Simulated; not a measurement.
# Barriers and T(E) in SiC/GaN/Cd, part 3 of 5

Aim: where the metal's Fermi level sits in the semiconductor's gap in SiC/GaN/Cd, and what the stack passes. The semiconductor is SiC zinc blende(111), undoped, with its far face capped by hydrogen, and the metal is Cd hcp(0001), with GaN zinc blende(111) between them (whole bilayers). After relaxation the nearest pair at the metal is Cd–Ga at 3.02 Å, at a slant. The common net has a side of 3.097 Å, which strains the semiconductor by +0.0 %, the layer between by -3.7 % and the metal by +2.2 %, against typed lattice constants near PBE's. The first steps treat the bulk crystals alone.

PBE DFT, plane waves, PAW files (the session's first sound run).

So far. Step 4 (Relaxation): The largest force component on a free atom ends at 0.026 eV/Å. At one or more of this run's solves the program warned of density in the dipole ramp over its bound, where dipole, forces and levels can be off.

### Step 5. The contact's transmission, atomic planes in the barrier 4, gap between the electrodes 7.72 Å

This step: PBE DFT, plane waves, PAW files; ballistic transmission by layer matching between semi-infinite leads.

System of this step: SiC/GaN/Cd. The cell holds 31 atoms: 7 C, 7 Si, 2 N, 2 Ga, 12 Cd and 1 H. Its edges and angles: a = 3.097 Å, b = 3.097 Å, c = 69.589 Å, α = 90.0°, β = 90.0°, γ = 120.0°. Regions: left electrode, 14 atoms (7 C and 7 Si); barrier, 4 atoms (2 N and 2 Ga); right electrode, 12 atoms (12 Cd). Vacuum lies along c.

The semiconductor is one lead and the metal the other. The lead's open channels mark its band edges against the Fermi level.

Contents of input.yaml:

```yaml
crystal:
  lattice:
    - [3.097, 0.0, 0.0]
    - [-1.5485, 2.6820806755, 0.0]
    - [0.0, 0.0, 69.589278278]
  atoms:
    - { symbol: C, position: [0.66666667, 0.33333333, 0.1163972411] }
    - { symbol: Si, position: [0.0, 0.0, 0.125480671] }
    - { symbol: C, position: [0.0, 0.0, 0.1527343392] }
    - { symbol: Si, position: [0.33333333, 0.66666667, 0.1618177691] }
    - { symbol: C, position: [0.33333333, 0.66666667, 0.1890714373] }
    - { symbol: Si, position: [0.66666667, 0.33333333, 0.1981548672] }
    - { symbol: C, position: [0.66666667, 0.33333333, 0.2254085353] }
    - { symbol: Si, position: [0.0, 0.0, 0.2344919653] }
    - { symbol: C, position: [0.0, 0.0, 0.2617456334] }
    - { symbol: Si, position: [0.33333333, 0.66666667, 0.2708290634] }
    - { symbol: C, position: [0.33333333, 0.66666667, 0.2980827315] }
    - { symbol: Si, position: [0.66666667, 0.33333333, 0.3071661615] }
    - { symbol: C, position: [0.66666667, 0.33333333, 0.3346456216] }
    - { symbol: Si, position: [0.0, 0.0, 0.3431741668] }
    - { symbol: "N", position: [0.0, 0.0, 0.3688934464] }
    - { symbol: Ga, position: [0.33333333, 0.66666667, 0.3800452109] }
    - { symbol: "N", position: [0.33333333, 0.66666667, 0.4074542115] }
    - { symbol: Ga, position: [0.66666667, 0.33333333, 0.41901782] }
    - { symbol: Cd, position: [0.0, 0.0, 0.4540757612] }
    - { symbol: Cd, position: [0.66666667, 0.33333333, 0.4909265205] }
    - { symbol: Cd, position: [0.0, 0.0, 0.5281190283] }
    - { symbol: Cd, position: [0.66666667, 0.33333333, 0.5693735575] }
    - { symbol: Cd, position: [0.0, 0.0, 0.6106280868] }
    - { symbol: Cd, position: [0.66666667, 0.33333333, 0.6518826161] }
    - { symbol: Cd, position: [0.0, 0.0, 0.6931371453] }
    - { symbol: Cd, position: [0.66666667, 0.33333333, 0.7343916746] }
    - { symbol: Cd, position: [0.0, 0.0, 0.7756462039] }
    - { symbol: Cd, position: [0.66666667, 0.33333333, 0.8169007331] }
    - { symbol: Cd, position: [0.0, 0.0, 0.8581552624] }
    - { symbol: Cd, position: [0.66666667, 0.33333333, 0.8994097917] }
    - { symbol: H, position: [0.66666667, 0.33333333, 0.1005902083] }
kpoints:
  mp_grid: { grid: [12, 12, 1] }
scf:
  occupations: { method: fermi_dirac, width: 0.1 }
  max_iter: 150
hamiltonian:
  xc: pbe
efield:
  axis: 3
  dipole_correction: true
output:
  transmission:
    kmesh: [18, 18]
    e_range: [-2.5, 2.5]
    de: 0.05
    leads: [[5, 7], [24, 26]]
  dos: { projected: true, e_range: [-6, 5], de: 0.05 }
  write_potential: true
  write_density: true
  volumetric_format: npy
  elf: true
```

On the command line:

```
$ dft run input.yaml --threads 4 --pin off --max-ram 16384MiB --backend cpu --events-out ev --progress --plain --runs-dir out
```

Numbers of over 12 decimals in the logs are rounded to 6 here.

The program printed:

```text
[...]
Crystal: 31 atoms, lattice volume = 578.037 Å³
Basis set: ecut = 420 eV, 11261 PW (Γ)
Bands: 200, of which v1, the nominal top of the filled ones, is band 167 counted from 1 (166 counted from 0)
Symmetry: 6 space group operations
[...]
k-points: 19 of 144 (time reversal used)
[...]
SCF iter   1: F=—  HF=-113614.854272 eV  |F-HF|=—  |Δ(HF+E_count)|=         —  Δρ=2.89e-3  dr2=4.99e0  ethr=1.77e-3  p=-0.040 e·Å  D=-1.24e-2 V/Å  ΔV_dip=0.86 eV  dr2_dipole=5.44e0  V_vac-E_F(+/−)=3.52/2.69 eV  ⟨swp⟩=6.5  Hψ=14840  notcnv=0  defer=213
[...]
SCF iter  21: F=-113614.752527 eV  HF=-113614.752527 eV  |F-HF|=3.58e-8  |Δ(HF+E_count)|=  9.02e-10  Δρ=9.90e-7  dr2=3.95e-8  ethr=3.00e-11  p=-0.050 e·Å  D=-1.55e-2 V/Å  ΔV_dip=1.08 eV  dr2_dipole=3.06e-11  V_vac-E_F(+/−)=3.79/2.74 eV  ⟨swp⟩=14.3  Hψ=13443  notcnv=0
[...]
SCF 1 converged in 21 iterations: F = -113614.752527 eV  dr2 = 3.95e-8
[...]
transmission: 206 of 1998 steps passed
transmission: 406 of 1998 steps passed
[...]
transmission: 1998 of 1998 steps passed
WARN: The output density's exchange-correlation potential varies sharply where the density is thin. Do not read a vacuum level from v_tot or v_xc, or from such a field of the output density. On a cell that repeats whose density bears no net charge and no dipole along the vacuum's axis use v_es (v_loc + v_h of the components); under efield.dipole_correction with no amplitude use v_es + v_field, which holds any externa [...]
SCF converged after 21 iterations
Free energy (F): -113614.752527 eV
[...]
Internal energy: -113614.598248 eV  (E = F + TS)
E sigma→0 (E₀):  -113614.675387 eV
Entropy (-TS):   -0.154279 eV (-4.977 meV/atom)
Fermi energy:    9.613441 eV
Dipole field:    D = -0.015523 V/Å  (p = -0.049586 e·Å, saw-weighted, corrected)
Work function:   Φ+ = 3.7859 eV (in doubt: plateau slope 2.3e-1 eV/Å)   Φ− = 2.7369 eV
[...]
--- Band table (eV; the first three rows and the last of 19) ---
  k-point 0: bands = [... 163 lower, 7.9169, 7.9169, 7.9727, 8.1850, 8.1850, 8.9100, 9.8479, 10.6239, ... 29 higher]
  k-point 1: bands = [... 163 lower, 7.5893, 7.7430, 7.8402, 8.1068, 8.1488, 9.0802, 10.0278, 10.8479, ... 29 higher]
  k-point 2: bands = [... 163 lower, 7.4632, 7.5918, 7.8779, 7.9908, 8.6556, 9.5600, 10.4997, 11.3608, ... 29 higher]
  k-point 18: bands = [... 163 lower, 9.8898, 10.0209, 10.0417, 10.1932, 10.2136, 10.3505, 10.4414, 10.6603, ... 29 higher]
--- Transmission ---
  basis      : 73 plane waves across, 54 finite elements along
  points     : 37, standing for a mesh of 18 x 18
  energies   : 101 from -2.500000 to 2.500000 eV about the Fermi level, 0.050000 eV apart; the leads are filled to 0.000000 eV, and channels, transmission and decay are at 0.000000 eV
  crystal 0  : C1Si1, at the sites [5, 7], period 2.5287 Å, over 15.17 Å; its Hamiltonian steps by up to 121.7 meV: too much for a lead, lay more layers or, if its atoms are ordered, name the step of that order
    offset         : up to 0.0000 Å between an atom of the period and one for which it stands
    channels       : 2.777778e-2 a spin
    conductance    : none, the energies end too early or step too widely for 300 K: set another output.transmission.e_range or a lower de, or, where they end at an eighth of basis.ecutwfc, a higher one
    slowest decay  : 0.0629 /Å at (0.4444, 0.0556)
  crystal 1  : Cd2, at the sites [24, 26], period 5.7417 Å, over 28.71 Å; its Hamiltonian steps by up to 7.9 meV
[...]
channels       : 7.191358e-1 a spin
[...]
slowest decay  : 0.0316 /Å at (0.2778, 0.1667)
  junction   : crystal 0 to crystal 1, 16.95 to 46.80 Å
    transmission   : 1.915718e-3 a spin
[...]
```

Run time: 4.2 min. Hardware: 4 threads of Arm Neoverse V2, shared host; peak memory 3.9 GiB.

Reading the cycles: dr2 is the Hartree energy of the density residual (eV), the measure of convergence; HF is the Harris–Foulkes estimate of the energy, which meets the free energy F at convergence.

Numbers from this step:

```yaml
free_energy: -113614.7525 eV
fermi_energy: 9.613 eV
level_to_which_the_leads_are_filled: 0 eV from the Fermi level
transmission_at_the_fermi_level_a_spin_zone_mean: 0.001916
channels_of_the_lower_lead: 0.02778
channels_of_the_upper_lead: 0.7191
potential_step_in_the_lower_lead: 121.7 meV
potential_step_in_the_upper_lead: 7.9 meV
```

One spin. Table of transmission, zone mean by energy, zero at the Fermi level:

energy (eV), transmission, zone mean and a bar:
```
   -2.450      0.034 #####
   -2.400      0.027 ####
   -2.200      0.024 ###
   -2.000      0.006 #
   -1.800      0.005 #
   -1.600      0.001 
   -1.400      0.000 
   -1.200      0.000 
   -1.000      0.000 
   -0.800      0.000 
   -0.600      0.000 
   -0.400      0.000 
   -0.200      0.000 
    0.000      0.002 
    0.200      0.014 ##
    0.400      0.012 ##
    0.600      0.042 ######
    0.800      0.033 #####
    1.000      0.043 ######
    1.200      0.069 #########
    1.400      0.106 ###############
    1.600      0.095 #############
    1.800      0.140 ###################
    2.000      0.150 ####################
    2.200      0.195 ###########################
    2.400      0.220 ##############################
```

One spin. Open channels, zone mean against energy, zero at the Fermi level:

```tsv
energy (eV)	lower lead	upper lead
-2.400	0.769	0.744
-2.200	0.620	0.744
-2.000	0.435	0.790
-1.800	0.287	0.781
-1.600	0.0648	0.799
-1.400	0	0.762
-1.200	0	0.818
-1.000	0	0.762
-0.800	0	0.781
-0.600	0	0.762
-0.400	0	0.688
-0.200	0	0.664
0.000	0.0278	0.719
0.200	0.0648	0.904
0.400	0.120	0.892
0.600	0.176	0.855
0.800	0.213	1.11
1.000	0.306	1.06
1.200	0.343	1.13
1.400	0.361	1.17
1.600	0.509	1.13
1.800	0.565	1.30
2.000	0.602	1.23
2.200	0.639	1.29
2.400	0.843	1.35
```

Transmission over k1 and k2. At 0.0000 eV from the Fermi level.

Ten even steps from '_' (0.000) to '@' (0.207):
```
____________________________________
____________________________________
____________________________________
____________________________________
____________________________________
____________________________________
____________________________________
____________________________________
@@__________________________________
____________________________________
____________________________________
____________________________________
____________________________________
____________________________________
____________________________________
____________________________________
____________________________________
@@________________@@________________
```
Columns: k1 (b1) from -0.5 to 0.444; rows upwards: k2 (b2) from -0.5 to 0.444.

Projected DOS an atom over height of the atomic layer and energy from the Fermi level. Layers: H C Si C Si C Si C Si C Si C Si C Si N Ga N Ga Cd Cd Cd Cd Cd Cd Cd Cd Cd Cd Cd Cd; projections on atoms miss part of the total, and the computed bands can run out at the top of the range; a column is the mean of 2 neighbouring layers, the last of those left over.

Values in states/eV, 22 rows by 16 columns, each cell a mean:
```
0.164 0.339 0.258 0.231 0.246 0.236 0.227 0.266 0.368 0.187 0.028 0.028 0.027 0.025 0.025 0.018
0.172 0.331 0.284 0.310 0.305 0.328 0.336 0.319 0.357 0.201 0.033 0.033 0.036 0.041 0.036 0.023
0.173 0.324 0.297 0.283 0.288 0.305 0.351 0.303 0.286 0.161 0.040 0.036 0.035 0.033 0.029 0.041
0.185 0.265 0.327 0.372 0.336 0.294 0.327 0.313 0.365 0.181 0.045 0.044 0.041 0.036 0.045 0.055
0.149 0.164 0.159 0.157 0.199 0.224 0.247 0.256 0.283 0.175 0.065 0.054 0.051 0.054 0.054 0.053
0.110 0.131 0.153 0.144 0.141 0.147 0.149 0.256 0.233 0.194 0.086 0.076 0.087 0.089 0.091 0.086
0.025 0.082 0.113 0.107 0.130 0.161 0.164 0.195 0.142 0.193 0.108 0.111 0.107 0.106 0.108 0.111
0.014 0.052 0.084 0.081 0.079 0.085 0.087 0.108 0.097 0.217 0.122 0.144 0.136 0.131 0.134 0.148
0.006 0.025 0.049 0.057 0.055 0.068 0.080 0.076 0.080 0.259 0.173 0.174 0.161 0.171 0.155 0.188
0.001 0.006 0.013 0.022 0.033 0.049 0.053 0.048 0.071 0.225 0.199 0.175 0.182 0.178 0.167 0.164
0.000 0.000 0.001 0.002 0.004 0.007 0.009 0.014 0.059 0.196 0.136 0.102 0.099 0.097 0.101 0.093
0.000 0.000 0.000 0.000 0.000 0.001 0.002 0.007 0.047 0.153 0.113 0.135 0.137 0.142 0.154 0.141
0.035 0.019 0.010 0.004 0.002 0.001 0.002 0.007 0.049 0.161 0.157 0.172 0.182 0.172 0.179 0.207
0.192 0.158 0.156 0.142 0.091 0.040 0.015 0.012 0.081 0.164 0.168 0.222 0.230 0.227 0.228 0.244
0.243 0.298 0.349 0.358 0.307 0.203 0.091 0.058 0.337 0.225 0.232 0.259 0.235 0.252 0.237 0.256
0.302 0.461 0.477 0.434 0.422 0.379 0.284 0.184 0.475 0.243 0.223 0.245 0.275 0.246 0.275 0.277
0.341 0.591 0.559 0.507 0.543 0.535 0.436 0.319 0.526 0.249 0.235 0.254 0.240 0.274 0.264 0.283
0.315 0.643 0.474 0.561 0.548 0.582 0.582 0.499 0.490 0.236 0.257 0.211 0.229 0.212 0.217 0.265
0.331 0.589 0.509 0.543 0.519 0.500 0.542 0.599 0.532 0.210 0.159 0.253 0.212 0.212 0.243 0.269
0.306 0.472 0.525 0.486 0.523 0.506 0.558 0.539 0.565 0.245 0.201 0.231 0.272 0.264 0.233 0.245
0.359 0.393 0.446 0.399 0.413 0.502 0.466 0.573 0.543 0.294 0.232 0.207 0.175 0.197 0.171 0.222
0.391 0.317 0.351 0.379 0.410 0.399 0.456 0.516 0.294 0.148 0.148 0.183 0.209 0.190 0.206 0.183
```
Columns: height of the atomic layer (Å) from 7.55 to 62.6 (not evenly spaced); rows upwards: energy from the Fermi level (eV) from -6 to 5.

ELF in the ca plane at fractional y = 0.333, with atoms of C and Si and Ga and Cd and H within 0.2 Å of it. It is the smooth field of the valence electrons, not physical close to the nuclei.

Values, 5 rows by 16 columns, each cell a mean:
```
0.69 0.76 0.27 0.21 0.15 0.15 0.21 0.21 0.34 0.20 0.21 0.34 0.38 0.21 0.21 0.21
0.77 0.41 0.26 0.04 0.06 0.08 0.12 0.13 0.42 0.24 0.22 0.52 0.60 0.23 0.29 0.26
0.69 0.75 0.26 0.19 0.14 0.16 0.22 0.20 0.34 0.20 0.21 0.34 0.39 0.21 0.21 0.22
0.26 0.57 0.31 0.54 0.24 0.34 0.53 0.22 0.23 0.25 0.20 0.21 0.21 0.19 0.24 0.19
0.24 0.56 0.31 0.56 0.24 0.35 0.54 0.21 0.23 0.25 0.20 0.21 0.20 0.19 0.25 0.20
```
Columns run along c (16.0 Å, from fractional 0.32 to 0.55 of the cell), rows up along a (3.1 Å). Atoms in or near the plane, at fractional coordinates: C at (0.33, 0.67), Ga at (0.42, 0.67), Cd at (0.49, 0.67).

Electrostatic potential energy in the ca plane at fractional y = 0.333, with atoms of C and Si and Ga and Cd and H within 0.2 Å of it. With pseudopotentials it is smooth inside the atoms' cores, unlike the true potential.

Ten even steps from '0' (-46 eV) to '9' (13 eV), each cell a mean:
```
99999999999999999999878899999999998755789878
99999999999999999867314899999999997400377214
99999999999999999514101799999999997200166002
99999999999999999877414899999999998410377325
99999999999999999999888899999889999766789888
99999999999999999999988789998778999888999988
99999999999999999999987789988778999999999987
99999999999999999999988889998888999888999988
```
Columns run along c (16.0 Å, from fractional 0.01 to 0.24 of the cell; values clipped at the 3rd and 97th percentile), rows up along a (3.1 Å). Atoms in or near the plane, at fractional coordinates: C at (0.12, 0.67), Si at (0.20, 0.67), C at (0.23, 0.67), H at (0.10, 0.67).

Valence density in the ca plane at fractional y = 0.333, with atoms of C and Si and Ga and Cd and H within 0.2 Å of it. It is the smooth field of the valence electrons, not physical close to the nuclei.

Ten steps, logarithmic in the rise over the least value, from '0' (0 e/Å³) to '9' (34 e/Å³), each cell a mean:
```
10000100000111111222110000000000122210000100
10000000000110112333210000000000147731000000
10000000000100122333210000000000169941000000
10000000000110112333210000000000146631000000
10001110001111111122110001100000112210001110
00012211001111000011100111111001111000011211
00112221001111000011100112211001111000012321
00011211001111000111100011110001111000011211
```
Columns run along c (16.0 Å, from fractional 0.24 to 0.47 of the cell), rows up along a (3.1 Å). Atoms in or near the plane, at fractional coordinates: Si at (0.31, 0.67), C at (0.33, 0.67), Ga at (0.42, 0.67).

The semiconductor's channels close between -1.55 and -0.15 eV. In the worse lead the potential repeats within 122 meV, which the program flags as too much for a lead, so a field runs through the lead, as a polar stacking gives, or the lead is short. At one or more of this run's solves the program warned of density in the dipole ramp over its bound, where dipole, forces and levels can be off.

[end of part 3 of 5]

[Logs are printed without paths, hosts, clocks, repeated set-up lines and the standing remarks that a program may print on its own settings, such as how far it seeks lower states.]

[Hosts, paths, dates, database ids (printed as entryN), source tags and the programs' standing remarks are cut or masked in the printed files.]
